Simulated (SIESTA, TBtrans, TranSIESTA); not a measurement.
# Transport through 4 layers of CaO(001) between Nb(100) leads (relaxed at zero bias, lead layers held), part 3 of 4

A study of how the conductance of 4 layers of CaO(001) between Nb(100) leads (relaxed at zero bias, lead layers held) changes with the level of theory. The current runs along the third cell vector; the first and last atoms are layers of the leads.

SIESTA 5.4.2, TranSIESTA 5.4.2 and TBtrans 5.4.2; PBE, numerical atomic orbitals (DZP), PseudoDojo norm-conserving files converted to PSML; other levels are named step by step (the session's first sound run).

So far, conductance (G₀): step 5 (transmission at zero bias) 2.1e-4. Also open channels of the lead: step 5 2.68.

## 6. The junction at zero bias, case periodic cell

This step: PBE, numerical atomic orbitals (DZP), PseudoDojo norm-conserving files converted to PSML; periodic run of the junction (SIESTA 5.4.2).

Changed here: periodic cell. A periodic run needs no contour and no self-energies in its cycle; at zero bias it agrees with the open one where the leads screen well.

DEV.fdf

```
SystemLabel DEV
NumberOfAtoms 20
NumberOfSpecies 3
%block ChemicalSpeciesLabel
  1 41 Nb
  2 8 O
  3 20 Ca
%endblock ChemicalSpeciesLabel
LatticeConstant 1.0 Ang
%block LatticeVectors
  3.320000 0.000000 0.000000
  0.000000 3.320000 0.000000
  0.000000 0.000000 29.980000
%endblock LatticeVectors
AtomicCoordinatesFormat Ang
%block AtomicCoordinatesAndAtomicSpecies
  0.000000 0.000000 0.830000 1
  1.660000 1.660000 2.490000 1
  0.000000 0.000000 4.150000 1
  1.660000 1.660000 5.810000 1
  0.000000 0.000000 7.465523 1
  1.660000 1.660000 8.910092 1
  1.660000 1.660000 11.265777 2
  -0.000000 0.000000 11.215333 3
  0.000000 -0.000000 13.741002 2
  1.660000 1.660000 13.744723 3
  1.660000 1.660000 16.239029 2
  -0.000000 0.000000 16.235236 3
  -0.000000 0.000000 18.714286 2
  1.660000 1.660000 18.764653 3
  -0.000000 -0.000000 21.069927 1
  1.660000 1.660000 22.514496 1
  0.000000 0.000000 24.170000 1
  1.660000 1.660000 25.830000 1
  0.000000 0.000000 27.490000 1
  1.660000 1.660000 29.150000 1
%endblock AtomicCoordinatesAndAtomicSpecies
XC.Functional GGA
XC.Authors PBE
PAO.BasisSize DZP
PAO.EnergyShift 0.01 Ry
PAO.SplitNorm 0.15
Mesh.Cutoff 300 Ry
ElectronicTemperature 300 K
Spin non-polarized
MaxSCFIterations 200
SCF.MustConverge true
SCF.DM.Tolerance 0.0001
SCF.H.Tolerance 0.001 eV
SCF.Mixer.Method Pulay
SCF.Mixer.Weight 0.05
SCF.Mixer.History 10
WriteMullikenPop 1
%block kgrid.MonkhorstPack
  8 0 0 0.0
  0 8 0 0.0
  0 0 2 0.0
%endblock kgrid.MonkhorstPack
%block TS.Elecs
  Left
  Right
%endblock TS.Elecs
%block TS.Elec.Left
  HS ELEC.TSHS
  DM-init bulk
  chemical-potential Left
  semi-inf-direction -A3
  electrode-position 1
  bulk true
  Eta 0.0001 eV
  Out-of-core true
  tbt.Out-of-core false
%endblock TS.Elec.Left
%block TS.Elec.Right
  HS ELEC.TSHS
  DM-init bulk
  chemical-potential Right
  semi-inf-direction +A3
  electrode-position end -1
  bulk true
  Eta 0.0001 eV
  Out-of-core true
  tbt.Out-of-core false
%endblock TS.Elec.Right
%block TS.ChemPots
  Left
  Right
%endblock TS.ChemPots
%block TS.ChemPot.Left
  mu V/2
  contour.eq
    begin
      C-Left
      T-Left
    end
%endblock TS.ChemPot.Left
%block TS.Contour.C-Left
  part circle
  from -80.0 eV + V/2 to -10 kT + V/2
  points 40
  method g-legendre
%endblock TS.Contour.C-Left
%block TS.Contour.T-Left
  part tail
  from prev to inf
  points 10
  method g-fermi
%endblock TS.Contour.T-Left
%block TS.ChemPot.Right
  mu -V/2
  contour.eq
    begin
      C-Right
      T-Right
    end
%endblock TS.ChemPot.Right
%block TS.Contour.C-Right
  part circle
  from -80.0 eV - V/2 to -10 kT - V/2
  points 40
  method g-legendre
%endblock TS.Contour.C-Right
%block TS.Contour.T-Right
  part tail
  from prev to inf
  points 10
  method g-fermi
%endblock TS.Contour.T-Right
TS.Elecs.Neglect.Principal true
TS.Contours.Eq.Pole 2.5 eV
%block TS.Contours.nEq
  neq
%endblock TS.Contours.nEq
%block TS.Contour.nEq.neq
  part line
  from -|V|/2 - 5 kT to |V|/2 + 5 kT
  delta 0.02 eV
  method mid-rule
%endblock TS.Contour.nEq.neq
Diag.ParallelOverK true
SaveElectrostaticPotential true
DM.UseSaveDM true
SolutionMethod diagon
TS.HS.Save true
```

Started as:

```console
$ OMP_NUM_THREADS=1 mpirun -n 4 siesta DEV.fdf > periodic.scf0.out
```

Output:

```text
[...]
initatomlists: Number of atoms, orbitals, and projectors:     20   316   340
siesta: k-grid: Number of k-points = 77
Attempting to read DM from file... Failed...
InitMesh: MESH = 36 x 36 x 320 = 414720
[...]
iscf     Eharris(eV)        E_KS(eV)     FreeEng(eV)     dDmax    Ef(eV) dHmax(eV)
[...]
scf:   25   -26345.551892   -26345.551863   -26345.598103  0.000225 -4.160781  0.002297
   scf:   26   -26345.551872   -26345.551867   -26345.598104  0.000053 -4.160718  0.002213
   scf:   27   -26345.551869   -26345.551868   -26345.598104  0.000029 -4.160737  0.001872
   scf:   28   -26345.551871   -26345.551870   -26345.598104  0.000057 -4.160829  0.000859
[...]
SCF Convergence by DM+H criterion
max |DM_out - DM_in|         :     0.0000574762
max |H_out - H_in|      (eV) :     0.0008591912
SCF cycle converged after 28 iterations
siesta:         Total =  -26345.551870
siesta:         Fermi =      -4.160829
Job completed
```

Run time: 99 s. Hardware: 4 MPI ranks of Arm Neoverse V2, shared host; peak memory 1.1 GiB.

Counted from each run's Fermi level, the end layer's on-site energies lie 0.045 eV from those of the bulk electrode, a small step on average.

## 7. T(E) at 0 V, case periodic cell

This step: PBE, numerical atomic orbitals (DZP), PseudoDojo norm-conserving files converted to PSML; Hamiltonian of the periodic cell between leads' self-energies (TBtrans 5.4.2).

TBT.fdf

```
TS.Voltage 0 eV
TBT.HS DEV.TSHS
%block TBT.k
  16 0 0 0.0
  0 16 0 0.0
  0 0 1 0.0
%endblock TBT.k
%block TBT.Contour.line
  from -0.62 eV to 0.62 eV
  delta 0.04 eV
  method mid-rule
%endblock TBT.Contour.line
TBT.T.Bulk true
TBT.DOS.Gf true
TBT.T.Eig 0
TBT.Elecs.Eta 0.0001 eV
%include DEV.fdf
```

Started as:

```console
$ OMP_NUM_THREADS=1 mpirun -n 4 tbtrans TBT.fdf > periodic.tbt0.out
```

Output:

```text
[set-up: chosen lines alone; mixer, timer, moment and ruler lines and repeats of a warning are left out throughout]
                           *  WELCOME TO TBtrans  *
reinit: Reading from file TBT.fdf
reinit: System Label: DEV
tbt: Number of transport k-points = 130
tbt: Electronic temperature (reference)             =  300.0000 K
tbt: No applied bias
tbt:           >> Electrodes <<
tbt: >> Left
tbt:   Chemical shift                               =    0.000000 eV
tbt:   Electronic temperature                       =  300.000000 K
[...]
tbt:   Chemical shift                               =    0.000000 eV
tbt:   Electronic temperature                       =  300.000000 K
tbt:   Electrode self-energy imaginary Eta          =  0.1000E-03 eV
ts:              >> TBtrans contour <<
 Left principal cell is perfect!
 Right principal cell is perfect!
Region (12): [A]-device
  [ 5 -- 16 ]
  [ 1 -- 4 ]
  [ 17 -- 20 ]
  [ 12 -- 16 ]
Region (3): [TRI] device region
tbt: [memory] sum of electrode and sparse: 8.666 MB
tbt: Estimated file size of DEV.TBT.nc: 4.913 MB
[...]
Currents (ensure entire Fermi function window):
Left -> Right, V [V] / I [A]:  0.00000     V /  0.00000     A
Left -> Right, V [V] / P [W]:  0.00000     V /  0.00000     W
```

Run time: 49 s. Hardware: 4 MPI ranks; peak memory 0.2 GiB.

One spin. Table of transmission by energy, zero at the Fermi level:

```csv
energy (eV),transmission
-0.600,1.6e-4
-0.560,3.6e-5
-0.520,4.0e-5
-0.480,0.0290
-0.440,2.5e-5
-0.400,4.0e-5
-0.360,8.3e-5
-0.320,3.2e-5
-0.280,4.4e-5
-0.240,7.0e-5
-0.200,1.3e-4
-0.160,1.6e-4
-0.120,2.2e-4
-0.080,1.0e-4
-0.040,7.9e-5
0.000,6.7e-5
0.040,9.0e-5
0.080,0.00809
0.120,9.9e-4
0.160,1.7e-4
0.200,6.6e-5
0.240,1.4e-4
0.280,0.0119
0.320,6.9e-5
0.360,1.6e-4
0.400,6.3e-5
0.440,1.4e-4
0.480,2.8e-5
0.520,2.7e-5
0.560,4.2e-5
0.600,7.8e-5
```

The conductance is 3.7e-4 G0, 1.8 times that of the case PBE, DZP. That is a thermal mean; T at the Fermi level itself gives 6.7e-5 G0, and T(E) is not smooth near it. One point of the energy grid, at +0.08 eV, carries about 86 % of the thermally weighted sum, so the grid doesn't resolve T(E) there and the value is uncertain. Per area that is a resistance of 3.84 Ω µm².

## 8. Self-consistent junction, 0 V, case basis SZP, periodic cell

This step: PBE, numerical atomic orbitals (SZP), PseudoDojo norm-conserving files converted to PSML; periodic run of the junction (SIESTA 5.4.2).

Changed here: basis SZP, periodic cell. A smaller basis is cheaper as a rule and a larger one more complete; the conductance shows what that is worth. The electrode was run again at this level first.

DEV.fdf, as its differences from that of step 6:

```diff
@@ -39,3 +39,3 @@
 XC.Authors PBE
-PAO.BasisSize DZP
+PAO.BasisSize SZP
 PAO.EnergyShift 0.01 Ry
```

Started as:

```console
$ OMP_NUM_THREADS=1 mpirun -n 4 siesta DEV.fdf > szp.scf0.out
```

Output:

```text
[...]
initatomlists: Number of atoms, orbitals, and projectors:     20   224   340
siesta: k-grid: Number of k-points = 77
Attempting to read DM from file... Failed...
InitMesh: MESH = 36 x 36 x 320 = 414720
[...]
iscf     Eharris(eV)        E_KS(eV)     FreeEng(eV)     dDmax    Ef(eV) dHmax(eV)
[...]
scf:   26   -26339.405461   -26339.405448   -26339.453667  0.000079 -3.880210  0.001226
   scf:   27   -26339.405453   -26339.405451   -26339.453667  0.000017 -3.880217  0.001652
   scf:   28   -26339.405454   -26339.405452   -26339.453667  0.000013 -3.880238  0.002253
   scf:   29   -26339.405459   -26339.405456   -26339.453667  0.000024 -3.880276  0.000509
[...]
SCF Convergence by DM+H criterion
max |DM_out - DM_in|         :     0.0000242320
max |H_out - H_in|      (eV) :     0.0005091270
SCF cycle converged after 29 iterations
siesta:         Total =  -26339.405456
siesta:         Fermi =      -3.880276
Job completed
```

Elapsed: 54 s, on 4 MPI ranks; peak memory 1 GiB.

Counted from each run's Fermi level, the end layer's on-site energies lie 0.049 eV from those of the bulk electrode, a small step on average. The largest force on an atom between the electrode layers is 0.64 eV/Å.

## 9. T(E) at 0 V, case basis SZP, periodic cell

This step: PBE, numerical atomic orbitals (SZP), PseudoDojo norm-conserving files converted to PSML; Hamiltonian of the periodic cell between leads' self-energies (TBtrans 5.4.2).

TBT.fdf is that of step 7.

Started as:

```console
$ OMP_NUM_THREADS=1 mpirun -n 4 tbtrans TBT.fdf > szp.tbt0.out
```

Output:

```text
[set-up: chosen lines alone; mixer, timer, moment and ruler lines and repeats of a warning are left out throughout]
                           *  WELCOME TO TBtrans  *
reinit: Reading from file TBT.fdf
reinit: System Label: DEV
tbt: Number of transport k-points = 130
tbt: Electronic temperature (reference)             =  300.0000 K
tbt: No applied bias
tbt:           >> Electrodes <<
tbt: >> Left
tbt:   Chemical shift                               =    0.000000 eV
tbt:   Electronic temperature                       =  300.000000 K
[...]
tbt:   Chemical shift                               =    0.000000 eV
tbt:   Electronic temperature                       =  300.000000 K
tbt:   Electrode self-energy imaginary Eta          =  0.1000E-03 eV
ts:              >> TBtrans contour <<
 Left principal cell is perfect!
 Right principal cell is perfect!
Region (12): [A]-device
  [ 5 -- 16 ]
  [ 1 -- 4 ]
  [ 17 -- 20 ]
  [ 12 -- 16 ]
Region (3): [TRI] device region
tbt: [memory] sum of electrode and sparse: 4.815 MB
tbt: Estimated file size of DEV.TBT.nc: 3.498 MB
[...]
Currents (ensure entire Fermi function window):
Left -> Right, V [V] / I [A]:  0.00000     V /  0.00000     A
Left -> Right, V [V] / P [W]:  0.00000     V /  0.00000     W
```

It took 19 s on 4 MPI ranks; peak memory 0.2 GiB.

One spin. Transmission against energy, zero at the Fermi level:

```csv
energy (eV),transmission
-0.600,9.1e-5
-0.560,0.00136
-0.520,5.6e-5
-0.480,5.8e-5
-0.440,5.8e-5
-0.400,6.9e-5
-0.360,0.0124
-0.320,7.2e-5
-0.280,9.3e-5
-0.240,1.2e-4
-0.200,3.4e-4
-0.160,2.4e-4
-0.120,2.4e-4
-0.080,3.0e-4
-0.040,2.0e-4
0.000,1.8e-4
0.040,2.4e-4
0.080,0.00728
0.120,0.00224
0.160,2.0e-4
0.200,4.2e-4
0.240,7.1e-4
0.280,0.00337
0.320,4.8e-4
0.360,6.6e-4
0.400,4.6e-4
0.440,4.6e-4
0.480,1.8e-4
0.520,1.2e-4
0.560,1.4e-4
0.600,6.0e-4
```

The conductance is 5.5e-4 G0, 2.7 times that of the case PBE, DZP. That is a thermal mean; T at the Fermi level itself gives 1.8e-4 G0, and T(E) is not smooth near it. One point of the energy grid, at +0.08 eV, carries about 68 % of the thermally weighted sum, so the grid doesn't resolve T(E) there and the value is uncertain. Per area that is a resistance of 2.61 Ω µm².

## 10. Self-consistent junction, 0 V, case functional LDA, periodic cell

This step: LDA, numerical atomic orbitals (DZP), PseudoDojo norm-conserving files converted to PSML; periodic run of the junction (SIESTA 5.4.2).

Changed here: functional LDA, periodic cell. The functional moves the levels of the channel against the Fermi level. The electrode was run again at this level first.

DEV.fdf, as its differences from that of step 8:

```diff
@@ -37,5 +37,5 @@
 %endblock AtomicCoordinatesAndAtomicSpecies
-XC.Functional GGA
-XC.Authors PBE
-PAO.BasisSize SZP
+XC.Functional LDA
+XC.Authors PW92
+PAO.BasisSize DZP
 PAO.EnergyShift 0.01 Ry
```

Started as:

```console
$ OMP_NUM_THREADS=1 mpirun -n 4 siesta DEV.fdf > lda.scf0.out
```

Output:

```text
[...]
initatomlists: Number of atoms, orbitals, and projectors:     20   316   340
siesta: k-grid: Number of k-points = 77
Attempting to read DM from file... Failed...
InitMesh: MESH = 36 x 36 x 320 = 414720
[...]
iscf     Eharris(eV)        E_KS(eV)     FreeEng(eV)     dDmax    Ef(eV) dHmax(eV)
[...]
scf:   26   -26358.830833   -26358.830831   -26358.877693  0.000034 -4.352510  0.002327
   scf:   27   -26358.830840   -26358.830835   -26358.877694  0.000117 -4.352583  0.000971
   scf:   28   -26358.830845   -26358.830840   -26358.877695  0.000111 -4.352563  0.000503
   scf:   29   -26358.830843   -26358.830842   -26358.877695  0.000055 -4.352586  0.000395
[...]
SCF Convergence by DM+H criterion
max |DM_out - DM_in|         :     0.0000552416
max |H_out - H_in|      (eV) :     0.0003949232
SCF cycle converged after 29 iterations
siesta:         Total =  -26358.830842
siesta:         Fermi =      -4.352586
Job completed
```

The job ended after 99 s (4 MPI ranks; peak memory 1.1 GiB).

Counted from each run's Fermi level, the end layer's on-site energies lie 0.047 eV from those of the bulk electrode, a small step on average. The largest force on an atom between the electrode layers is 0.34 eV/Å.

## 11. Transmission at zero bias, case functional LDA, periodic cell

This step: LDA, numerical atomic orbitals (DZP), PseudoDojo norm-conserving files converted to PSML; Hamiltonian of the periodic cell between leads' self-energies (TBtrans 5.4.2).

TBT.fdf is that of step 9.

Started as:

```console
$ OMP_NUM_THREADS=1 mpirun -n 4 tbtrans TBT.fdf > lda.tbt0.out
```

Output:

```text
[set-up: chosen lines alone; mixer, timer, moment and ruler lines and repeats of a warning are left out throughout]
                           *  WELCOME TO TBtrans  *
reinit: Reading from file TBT.fdf
reinit: System Label: DEV
tbt: Number of transport k-points = 130
tbt: Electronic temperature (reference)             =  300.0000 K
tbt: No applied bias
tbt:           >> Electrodes <<
tbt: >> Left
tbt:   Chemical shift                               =    0.000000 eV
tbt:   Electronic temperature                       =  300.000000 K
[...]
tbt:   Chemical shift                               =    0.000000 eV
tbt:   Electronic temperature                       =  300.000000 K
tbt:   Electrode self-energy imaginary Eta          =  0.1000E-03 eV
ts:              >> TBtrans contour <<
 Left principal cell is perfect!
 Right principal cell is perfect!
Region (12): [A]-device
  [ 5 -- 16 ]
  [ 1 -- 4 ]
  [ 17 -- 20 ]
  [ 12 -- 16 ]
Region (3): [TRI] device region
tbt: [memory] sum of electrode and sparse: 8.577 MB
tbt: Estimated file size of DEV.TBT.nc: 4.913 MB
[...]
Currents (ensure entire Fermi function window):
Left -> Right, V [V] / I [A]:  0.00000     V /  0.00000     A
Left -> Right, V [V] / P [W]:  0.00000     V /  0.00000     W
```

Elapsed: 49 s, on 4 MPI ranks; peak memory 0.21 GiB.

One spin. The transmission by energy, zero at the Fermi level:

energy (eV), log10 transmission and a bar from the least value:
```
   -0.600       -3.8 #########
   -0.560       -4.2 ####
   -0.520       -4.6 
   -0.480       -2.2 #############################
   -0.440       -4.5 #
   -0.400       -4.3 ####
   -0.360       -4.2 ####
   -0.320       -4.4 ##
   -0.280       -4.2 ####
   -0.240       -4.0 ######
   -0.200       -3.4 ##############
   -0.160       -3.7 ###########
   -0.120       -3.6 ############
   -0.080       -3.9 ########
   -0.040       -4.0 #######
    0.000       -4.0 #######
    0.040       -3.8 #########
    0.080       -2.3 ###########################
    0.120       -3.5 #############
    0.160       -3.6 ############
    0.200       -3.9 ########
    0.240       -3.6 ###########
    0.280       -2.1 ##############################
    0.320       -4.1 #####
    0.360       -3.7 ##########
    0.400       -4.0 #######
    0.440       -3.7 ##########
    0.480       -4.4 #
    0.520       -4.4 ##
    0.560       -4.1 ######
    0.600       -3.7 ##########
```

The conductance is 3.2e-4 G0, 1.6 times that of the case PBE, DZP. That is a thermal mean; T at the Fermi level itself gives 1.0e-4 G0, and T(E) is not smooth near it. One point of the energy grid, at +0.08 eV, carries about 76 % of the thermally weighted sum, so the grid doesn't resolve T(E) there and the value is uncertain. Per area that is a resistance of 4.44 Ω µm².

## 12. The junction at zero bias

This step: PBE, numerical atomic orbitals (DZP), PseudoDojo norm-conserving files converted to PSML; periodic run of the junction (SIESTA 5.4.2).

 The transverse mesh named in this case acts in the transmission step alone.

DEV.fdf, as its differences from that of step 10:

```diff
@@ -37,4 +37,4 @@
 %endblock AtomicCoordinatesAndAtomicSpecies
-XC.Functional LDA
-XC.Authors PW92
+XC.Functional GGA
+XC.Authors PBE
 PAO.BasisSize DZP
```

Started as:

```console
$ OMP_NUM_THREADS=1 mpirun -n 4 siesta DEV.fdf > dense.scf0.out
```

Output:

```text
[...]
initatomlists: Number of atoms, orbitals, and projectors:     20   316   340
siesta: k-grid: Number of k-points = 77
Attempting to read DM from file... Failed...
InitMesh: MESH = 36 x 36 x 320 = 414720
[...]
iscf     Eharris(eV)        E_KS(eV)     FreeEng(eV)     dDmax    Ef(eV) dHmax(eV)
[...]
scf:   25   -26345.551892   -26345.551863   -26345.598103  0.000225 -4.160781  0.002297
   scf:   26   -26345.551872   -26345.551867   -26345.598104  0.000053 -4.160718  0.002213
   scf:   27   -26345.551869   -26345.551868   -26345.598104  0.000029 -4.160737  0.001872
   scf:   28   -26345.551871   -26345.551870   -26345.598104  0.000057 -4.160829  0.000859
[...]
SCF Convergence by DM+H criterion
max |DM_out - DM_in|         :     0.0000574762
max |H_out - H_in|      (eV) :     0.0008591912
SCF cycle converged after 28 iterations
siesta:         Total =  -26345.551870
siesta:         Fermi =      -4.160829
Job completed
```

It took 99 s on 4 MPI ranks; peak memory 1.1 GiB.

Counted from each run's Fermi level, the end layer's on-site energies lie 0.045 eV from those of the bulk electrode, a small step on average.

(Part 3 of 4 ends here.)

[Logs are printed without paths, hosts, clocks, repeated set-up lines and the standing remarks that a program may print on its own settings, such as how far it seeks lower states.]

[Hosts, paths, dates, database ids (printed as entryN), source tags and the programs' standing remarks are cut or masked in the printed files.]

[The hand estimate by Mott's formula is printed only where it lies within 25 % of the full integral.]
